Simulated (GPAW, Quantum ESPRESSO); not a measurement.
# C K ELNES/XANES of MgNi3C (Pm-3m) from DFT

Aim: the C K edge of MgNi3C (Pm-3m) by two routes, a Lanczos recursion (XSpectra) and a sum over empty bands (GPAW), to see which features are robust.

Method: core-hole supercells, plane-wave PAW LDA (first program; GPAW 26.7.0 follows as the second), in Quantum ESPRESSO 7.5.

**1. Set-up**

The structure is cubic, space group Pm-3m (No. 221). Conventional cell: a = 3.809 Å, b = 3.809 Å, c = 3.809 Å, α = 90.00°, β = 90.00°, γ = 90.00°. Nearest to Ni lie 2 C at 1.90 Å and 4 Mg at 2.69 Å and 8 Ni at 2.69 Å. Nearest to Mg lie 12 Ni at 2.69 Å. Nearest to C lie 6 Ni at 1.90 Å. Farther neighbours are not listed.

Structure file:

```cif
data_structure
_symmetry_space_group_name_H-M 'P 1'
_symmetry_Int_Tables_number 1
_cell_length_a 3.8089
_cell_length_b 3.8089
_cell_length_c 3.8089
_cell_angle_alpha 90.000
_cell_angle_beta 90.000
_cell_angle_gamma 90.000
_cell_volume 55.26
loop_
_atom_site_label
_atom_site_type_symbol
_atom_site_fract_x
_atom_site_fract_y
_atom_site_fract_z
_atom_site_occupancy
Ni1 Ni 0.50000 0.50000 0.00000 1
Ni2 Ni 0.50000 0.00000 0.50000 1
Ni3 Ni 0.00000 0.50000 0.50000 1
Mg4 Mg 0.00000 0.00000 0.00000 1
C5 C 0.50000 0.50000 0.50000 1
```

**2. The field without a hole (Quantum ESPRESSO)**

The ground state comes first: it tells whether the system has a gap, which decides how the excited electron is treated.

The PAW data sets are made with ld1.x, with reconstruction data.

The input, scf.in:

```
&control
   calculation='scf', prefix='x', pseudo_dir='../pp', outdir='tmp', tprnfor=.true.
/
&system
   ibrav=0, nat=5, ntyp=3, nbnd=30
   ecutwfc=58, ecutrho=430
   occupations='smearing', smearing='mv', degauss=0.015
   nspin=2
   starting_magnetization(1)=0.20
/
&electrons
   conv_thr=5.0e-08, electron_maxstep=120
   mixing_beta=0.3, mixing_mode='local-TF'
/
ATOMIC_SPECIES
Ni 1.0 Ni.lda-n-kjpaw.UPF
Mg 1.0 Mg.lda-spnl-kjpaw.UPF
C3 1.0 C.lda-n-kjpaw.UPF
CELL_PARAMETERS angstrom
  3.80890000 0.00000000 0.00000000
  0.00000000 3.80890000 0.00000000
  0.00000000 0.00000000 3.80890000
ATOMIC_POSITIONS crystal
Ni   0.50000000 0.50000000 0.00000000
Ni   0.50000000 0.00000000 0.50000000
Ni   0.00000000 0.50000000 0.50000000
Mg   0.00000000 0.00000000 0.00000000
C3   0.50000000 0.50000000 0.50000000
K_POINTS automatic
7 7 7 0 0 0
```

On the command line:

```bash
$ OMP_NUM_THREADS=1 mpirun --oversubscribe --bind-to none -np 4 pw.x -nk 4 -in scf.in > scf.out
```

Output:

```text
     [... banner and references ...]
using ibrav=0 with symmetry is DISCOURAGED, use correct ibrav instead

     G-vector sticks info
     --------------------

     Using Slab Decomposition

     bravais-lattice index     =            0
     lattice parameter (alat)  =       7.1978  a.u.
     unit-cell volume          =     372.9025 (a.u.)^3
     number of atoms/cell      =            5
     number of atomic types    =            3
     number of electrons       =        44.00
     number of Kohn-Sham states=           30
     kinetic-energy cutoff     =      58.0000  Ry
     charge density cutoff     =     430.0000  Ry
     scf convergence threshold =      5.0E-08
     mixing beta               =       0.3000
     number of iterations used =            8  local-TF  mixing
     Exchange-correlation= SLA  PZ   NOGX NOGC
                           (   1   1   0   0   0   0   0)

     celldm(1)=   7.197778  celldm(2)=   0.000000  celldm(3)=   0.000000
     celldm(4)=   0.000000  celldm(5)=   0.000000  celldm(6)=   0.000000

     crystal axes: (cart. coord. in units of alat)
               a(1) = (   1.000000   0.000000   0.000000 )
               a(2) = (   0.000000   1.000000   0.000000 )
               a(3) = (   0.000000   0.000000   1.000000 )

     reciprocal axes: (cart. coord. in units 2 pi/alat)
               b(1) = (  1.000000  0.000000  0.000000 )
               b(2) = (  0.000000  1.000000  0.000000 )
               b(3) = (  0.000000  0.000000  1.000000 )

     PseudoPot. #1 for Ni:     Pseudo is Projector augmented-wave + core cor, Zval = 10.0

     PseudoPot. #2 for Mg:     Pseudo is Projector augmented-wave + core cor, Zval = 10.0

     ../pp/C.lda-n-kjpaw.UPF
     Pseudo is Projector augmented-wave + core cor, Zval =  4.0
     Shape of augmentation charge: PSQ
     Using radial grid of 1073 points,  4 beta functions with:
                l(1) =   0
                l(2) =   0
                l(3) =   1
                l(4) =   1
     Q(r) pseudized with 0 coefficients

     atomic species   valence    mass     pseudopotential
     Ni               10.00     1.00000     Ni( 1.00)
     Mg               10.00     1.00000     Mg( 1.00)
     C3                4.00     1.00000     C ( 1.00)

     Starting magnetic structure
     atomic species   magnetization
     Ni              0.200
     Mg              0.000
     C3              0.000

     48 Sym. Ops., with inversion, found

   Cartesian axes

     site n.     atom                  positions (alat units)
         1        Ni     tau(   1) = (   0.5000000   0.5000000   0.0000000  )
         2        Ni     tau(   2) = (   0.5000000   0.0000000   0.5000000  )
         3        Ni     tau(   3) = (   0.0000000   0.5000000   0.5000000  )
         4        Mg     tau(   4) = (   0.0000000   0.0000000   0.0000000  )
         5        C3     tau(   5) = (   0.5000000   0.5000000   0.5000000  )

     number of k points=    20  Marzari-Vanderbilt smearing, width (Ry)=  0.0150
                       cart. coord. in units 2pi/alat
        k(    1) = (   0.0000000   0.0000000   0.0000000), wk =   0.0029155
        k(    2) = (   0.0000000   0.0000000   0.1428571), wk =   0.0174927
        k(    3) = (   0.0000000   0.0000000   0.2857143), wk =   0.0174927
        k(    4) = (   0.0000000   0.0000000   0.4285714), wk =   0.0174927
        k(    5) = (   0.0000000   0.1428571   0.1428571), wk =   0.0349854
[...]
k(   18) = (   0.2857143   0.2857143   0.4285714), wk =   0.0699708
        k(   19) = (   0.2857143   0.4285714   0.4285714), wk =   0.0699708
        k(   20) = (   0.4285714   0.4285714   0.4285714), wk =   0.0233236

     Dense  grid:    56115 G-vectors     FFT dimensions: (  48,  48,  48)

     Smooth grid:    22143 G-vectors     FFT dimensions: (  36,  36,  36)

     Generating pointlists ...
[...]
iteration # 13     ecut=    58.00 Ry     beta= 0.30
     Davidson diagonalization with overlap
     ethr =  9.25E-10,  avg # of iterations =  4.5

     total energy              =    -700.03373775 Ry
     estimated scf accuracy    <       0.00000029 Ry

     total magnetization       =     0.02 Bohr mag/cell
     absolute magnetization    =     0.02 Bohr mag/cell

     iteration # 14     ecut=    58.00 Ry     beta= 0.30
     Davidson diagonalization with overlap
     ethr =  6.50E-10,  avg # of iterations =  3.6

     total energy              =    -700.03374388 Ry
     estimated scf accuracy    <       0.00000017 Ry

     total magnetization       =    -0.01 Bohr mag/cell
     absolute magnetization    =     0.01 Bohr mag/cell

     iteration # 15     ecut=    58.00 Ry     beta= 0.30
     Davidson diagonalization with overlap
     ethr =  3.92E-10,  avg # of iterations =  2.1

     Magnetic moment per site  (integrated on atomic sphere of radius R)
     atom   1 (R=0.206)  charge=  7.4351  magn=  0.0004
     atom   2 (R=0.206)  charge=  7.4351  magn=  0.0004
     atom   3 (R=0.206)  charge=  7.4351  magn=  0.0004
     atom   4 (R=0.292)  charge=  8.7421  magn= -0.0000
     atom   5 (R=0.206)  charge=  2.8585  magn=  0.0001

     End of self-consistent calculation

 ------ SPIN UP ------------

          k = 0.0000 0.0000 0.0000 (  2801 PWs)   bands (ev):

   -62.8788 -30.2882 -30.2882 -30.2882  -2.0483   5.1214   7.9524   7.9524
     7.9524   8.0191   8.0191   8.0191   8.3343   8.3343   9.7011   9.7011
    10.0134  10.0134  10.0134  10.6481  10.6481  10.6481  10.9254  14.6748
    16.3731  16.3731  16.6430  16.6430  16.6430  22.9820

          k = 0.0000 0.0000 0.1429 (  2801 PWs)   bands (ev):

   -62.8788 -30.2887 -30.2881 -30.2881  -1.9221   5.1771   7.1521   7.5549
     7.5549   8.0527   8.3433   8.3433   8.3681   8.4583   9.7022   9.9237
[...]
15.6187  16.4547  16.7404  16.7404  17.9453  21.8428

          k = 0.0000 0.0000 0.2857 (  2790 PWs)   bands (ev):

[...]
15.3403  16.7213  16.9399  16.9399  19.9450  19.9830

          k = 0.0000 0.0000 0.4286 (  2802 PWs)   bands (ev):

[...]
15.4306  17.0555  17.0555  17.1821  18.6271  19.7978

          k = 0.0000 0.1429 0.1429 (  2791 PWs)   bands (ev):

[...]
15.5585  15.8431  16.8442  17.5177  18.6262  20.1381

[...]
------ SPIN DOWN ----------

[...]
k = 0.2857 0.2857 0.4286 (  2774 PWs)   bands (ev):

[...]
13.8309  14.7045  18.0211  18.4344  19.2337  19.9050

          k = 0.2857 0.4286 0.4286 (  2782 PWs)   bands (ev):

[...]
13.9153  13.9168  17.2131  18.7549  20.1038  20.1687

          k = 0.4286 0.4286 0.4286 (  2788 PWs)   bands (ev):

   -62.8786 -30.2901 -30.2901 -30.2901   0.2734   4.5045   4.5045   4.5621
     7.5657   8.7870   8.9524   8.9524   9.2720   9.2720   9.3531   9.8541
     9.8541  10.0590  10.3620  10.3620  10.7156  11.1591  11.1591  12.7163
    12.7163  13.0247  16.3087  20.2582  20.5672  20.5672

     the Fermi energy is    11.4054 ev

!    total energy              =    -700.03374458 Ry
     total all-electron energy =     -9584.872021 Ry
     estimated scf accuracy    <          6.6E-09 Ry
     smearing contrib. (-TS)   =      -0.00050891 Ry
     internal energy E=F+TS    =    -700.03323567 Ry

     The total energy is F=E-TS. E is the sum of the following terms:
     one-electron contribution =    -133.70805673 Ry
     hartree contribution      =     113.42562692 Ry
     xc contribution           =    -144.85485940 Ry
     ewald contribution        =    -273.21213087 Ry
     one-center paw contrib.   =    -261.68381560 Ry

     total magnetization       =     0.00 Bohr mag/cell
     absolute magnetization    =     0.00 Bohr mag/cell

     convergence has been achieved in  15 iterations

     Forces acting on atoms (cartesian axes, Ry/au):

     atom    1 type  1   force =     0.00000000    0.00000000    0.00000000
     atom    2 type  1   force =     0.00000000    0.00000000    0.00000000
     atom    3 type  1   force =     0.00000000    0.00000000    0.00000000
     atom    4 type  2   force =     0.00000000    0.00000000    0.00000000
     atom    5 type  3   force =     0.00000000    0.00000000    0.00000000

     Total force =     0.000000     Total SCF correction =     0.000000

     XML data file, charge density, pseudopotentials, collected wavefunctions

=------------------------------------------------------------------------------=
   JOB DONE.
=------------------------------------------------------------------------------=
```

Run time: 27 s. Hardware: 4 MPI ranks of Arm Neoverse V1, shared host; peak memory 0.15 GiB; 1.8 min of CPU time.

Absorbing atoms carry a label of their own (element plus a letter or digit), as the spectrum program needs them as separate species.

The mesh shows no gap, so the system is treated as a metal and the core electron is put at the Fermi level (neutral cell).

**3. Spectrum without a core hole, C atom 5 (Quantum ESPRESSO)**

This cheap baseline ignores the attraction of the hole: it shows the absorber's empty states as they are in the ground state.

The absorber has 6 Ni at 1.90 Å (octahedral, site symmetry m-3m).

The input, xspectra.in:

```
&input_xspectra
   calculation='xanes_dipole', edge='K'
   prefix='x', outdir='tmp', xiabs=3, xe0=11.4054
   xonly_plot=.false., x_save_file='xanes.sav'
   xniter=3000, xcheck_conv=20, xerror=0.005
   xcoordcrys=.false., xepsilon(1)=1, xepsilon(2)=0, xepsilon(3)=0
/
&plot
   xnepoint=413, xemin=-10, xemax=45, terminator=.true., cut_occ_states=.true.
   xgamma=0.4
/
&pseudos
   filecore='../C.wfc'
/
&cut_occ
   cut_desmooth=0.1, cut_stepl=0.05, cut_stepu=0.05, cut_ierror=1e-5
/
8 8 8 0 0 0
```

On the command line:

```bash
$ OMP_NUM_THREADS=1 mpirun --oversubscribe --bind-to none -np 4 xspectra.x -nk 4 -in xspectra.in > xspectra.out
```

Output:

```text
     [... banner and references ...]
Reading input_file

     calculation: xanes_dipole

     xepsilon  [cartesian coordinates]:   1.000000   0.000000   0.000000

     xonly_plot: FALSE
        => complete calculation: Lanczos + spectrum plot

     filecore (core-wavefunction file): ../C.wfc

     main plot parameters:
        cut_occ_states: TRUE
        gamma_mode:  constant
        -> using xgamma [eV]:  0.40
        xemin [eV]: -10.00
        xemax [eV]:  45.00
        xnepoint:  413
        xe0 [eV]:  11.405400 (energy zero read in input file)

[...]
Results of STEP 1 successfully written in x_save_file
     x_save_file name:
     ->  xanes.sav
     x_save_file version:  2

     ... End STEP 1 ...

     ... Begin STEP 2 ...

     The spectrum is calculated using the following parameters:
        xe0 [eV]:   11.4054
        the occupied states are elimintate from the spectrum
        xemin [eV]: -10.00
        xemax [eV]:  45.00
        xnepoint:  413
        constant broadening parameter [eV]:    0.400
        Core level energy [eV]:  -284.2
         (from electron binding energy of neutral atoms in X-ray data booklet)

     Cross-section successfully written in xanes.dat

     ... End STEP 2 ...

                                END JOB XSpectra
```

The job ended after 2.3 min (4 MPI ranks; peak memory 0.14 GiB; 9.1 min of CPU time).

The C K spectrum, C atom 5, no core hole (energy from the energy zero of the input (xe0, at the border of filled and empty states); intensity scaled to a mean of 1 over the first 20 eV; the points at xe0, where the cut of filled states can leave a spike, are interpolated):

```
E (eV)  intensity
  -2.0       0.07
  -1.0       0.14
   0.0       0.65
   1.0       1.02
   2.0       0.59
   3.0       1.00
   4.0       1.76
   5.0       1.40
   6.0       1.18
   7.0       1.66
   8.0       1.70
   9.0       1.15
  10.0       0.45
  11.0       0.34
  12.0       0.31
  13.0       0.36
  14.0       0.43
  15.0       0.63
  16.0       0.93
  17.0       1.63
  18.0       1.74
  19.0       0.91
  20.0       0.71
  21.0       0.96
  22.0       0.96
  23.0       0.96
  24.0       0.61
  25.0       0.65
  26.0       0.87
  27.0       0.74
  28.0       0.52
  29.0       0.65
  30.0       0.41
  31.0       0.28
  32.0       0.29
```

Main maxima below 24 eV (height): 0.7 eV (1.10), 4.4 eV (1.89), 7.5 eV (1.79), 8.3 eV (1.77), 17.6 eV (1.84) and 21.4 eV (1.07). A K edge sees empty p states; the first features are C p mixed into the empty d states of the Ni neighbours, and the broad ones above probably into the cations' higher empty bands.

**4. Another broadening**

The final state's lifetime shortens with energy, so measured features broaden above the edge; the saved Lanczos coefficients are redrawn with a width that grows.

The input, xspectra_plot.in:

```
&input_xspectra
   calculation='xanes_dipole', edge='K'
   prefix='x', outdir='tmp', xiabs=3, xe0=11.4054
   xonly_plot=.true., x_save_file='xanes.sav'
   xniter=3000, xcheck_conv=20, xerror=0.005
   xcoordcrys=.false., xepsilon(1)=1, xepsilon(2)=0, xepsilon(3)=0
/
&plot
   xnepoint=413, xemin=-10, xemax=45, terminator=.true., cut_occ_states=.true.
   gamma_mode='variable', gamma_energy(1)=4, gamma_energy(2)=25, gamma_value(1)=0.3, gamma_value(2)=2.5
/
&pseudos
   filecore='../C.wfc'
/
&cut_occ
   cut_desmooth=0.1, cut_stepl=0.05, cut_stepu=0.05, cut_ierror=1e-5
/
8 8 8 0 0 0
```

On the command line:

```bash
$ OMP_NUM_THREADS=1 xspectra.x -in xspectra_plot.in > xspectra_plot.out
```

Output:

```text
     [... banner and references ...]
Reading input_file
     -------------------------------------------------------------------------

     calculation: xanes_dipole

     xonly_plot: TRUE
        => only the spectrum plot

     main plot parameters:
        cut_occ_states: TRUE
        gamma_mode:  variable
        -> first, constant up to point ( 4.00, 0.30) [eV]
        -> then, linear up to point (25.00, 2.50) [eV]
        -> finally, constant up to xemax
        xemin [eV]: -10.00
        xemax [eV]:  45.00
        xnepoint:  413
[...]
xemin [eV]: -10.00
        xemax [eV]:  45.00
        xnepoint:  413
        energy-dependent broadening parameter:
         -> first, constant up to point ( 4.00, 0.30) [eV]
         -> then, linear up to point (25.00, 2.50) [eV]
         -> finally, constant up to xemax
        Core level energy [eV]:  -284.2
         (from electron binding energy of neutral atoms in X-ray data booklet)

     Cross-section successfully written in xanes.dat

     -------------------------------------------------------------------------
                                END JOB XSpectra
     -------------------------------------------------------------------------
[key lines of the parts left out:]
Fermi level [eV]:  11.7228
```

Elapsed: 10 s, on 1 MPI rank; peak memory 0.11 GiB.

With a Lorentzian half width 0.3 eV up to 4 eV, rising linearly to 2.5 eV at 25 eV, the maxima are 0.7 eV (1.23), 4.4 eV (2.02), 7.5 eV (1.63) and 17.4 eV (1.15).

**5. Supercell without a hole, the energy reference (Quantum ESPRESSO)**

The photon energy needs a difference of total energies, so the cell and mesh of the coming hole run are first run without a hole.

The input, scf.in:

```
&control
   calculation='scf', prefix='x', pseudo_dir='../pp', outdir='tmp', tprnfor=.true.
/
&system
   ibrav=0, nat=10, ntyp=3, nbnd=60
   ecutwfc=58, ecutrho=430
   occupations='smearing', smearing='mv', degauss=0.015
   nspin=2
   starting_magnetization(1)=0.20
/
&electrons
   conv_thr=1.0e-07, electron_maxstep=120
   mixing_beta=0.3, mixing_mode='local-TF'
/
ATOMIC_SPECIES
Ni 1.0 Ni.lda-n-kjpaw.UPF
Mg 1.0 Mg.lda-spnl-kjpaw.UPF
C 1.0 C.lda-n-kjpaw.UPF
CELL_PARAMETERS angstrom
  3.80890000 0.00000000 3.80890000
  0.00000000 3.80890000 3.80890000
  -3.80890000 0.00000000 3.80890000
ATOMIC_POSITIONS crystal
Ni   0.00000000 0.50000000 0.50000000
Ni   0.50000000 0.50000000 0.00000000
Ni   0.50000000 0.00000000 0.00000000
Ni   0.00000000 0.00000000 0.50000000
Ni   0.00000000 0.50000000 0.00000000
Ni   0.50000000 0.50000000 0.50000000
Mg   0.00000000 0.00000000 0.00000000
Mg   0.50000000 0.00000000 0.50000000
C    0.25000000 0.50000000 0.75000000
C    0.75000000 0.50000000 0.25000000
K_POINTS automatic
7 7 7 0 0 0
```

On the command line:

```bash
$ OMP_NUM_THREADS=1 mpirun --oversubscribe --bind-to none -np 4 pw.x -nk 4 -in scf.in > scf.out
```

Output:

```text
     [... banner and references ...]
[banner, memory and clock lines left out]
Found identity + ( -0.5000  0.0000  0.5000) symmetry
     This is a supercell, fractional translations are disabled
     using ibrav=0 with symmetry is DISCOURAGED, use correct ibrav instead

     G-vector sticks info

     bravais-lattice index     =            0
     lattice parameter (alat)  =      10.1792  a.u.
[...]
atom    2 type  1   force =     0.00000000    0.00000000    0.00000000
     atom    3 type  1   force =    -0.00000000    0.00000000    0.00000000
[...]
atom    9 type  3   force =    -0.00000000    0.00000000    0.00000000
     atom   10 type  3   force =     0.00000000   -0.00000000   -0.00000000

     Total force =     0.000000     Total SCF correction =     0.000000

     XML data file, charge density, pseudopotentials, collected wavefunctions
[key lines of the parts left out:]
!    total energy              =   -1400.06798273 Ry
total magnetization       =    -0.00 Bohr mag/cell
the Fermi energy is    11.4021 ev
convergence has been achieved in  14 iterations
```

It took 2.2 min on 4 MPI ranks; peak memory 0.31 GiB.

Reference energy: -260817.661 eV with the cores included.

[end of part 1 of 4]

[Banner, clock and machine lines of the logs are left out without a mark of their own.]

[Logs are printed without paths, hosts, clocks, repeated set-up lines and the standing remarks that a program may print on its own settings, such as how far it seeks lower states.]

[Hosts, paths, dates, database ids (printed as entryN), source tags and the programs' standing remarks are cut or masked in the printed files.]

[Lists of maxima count a maximum above −3 eV only where it reaches 4 % of the highest in the window and stands out from its surroundings by 2 % of it (1.5 % where it reaches 55 %); shoulders and weaker maxima are passed over, and of the rest the first, up to two pre-edge ones and the few strongest are named.]
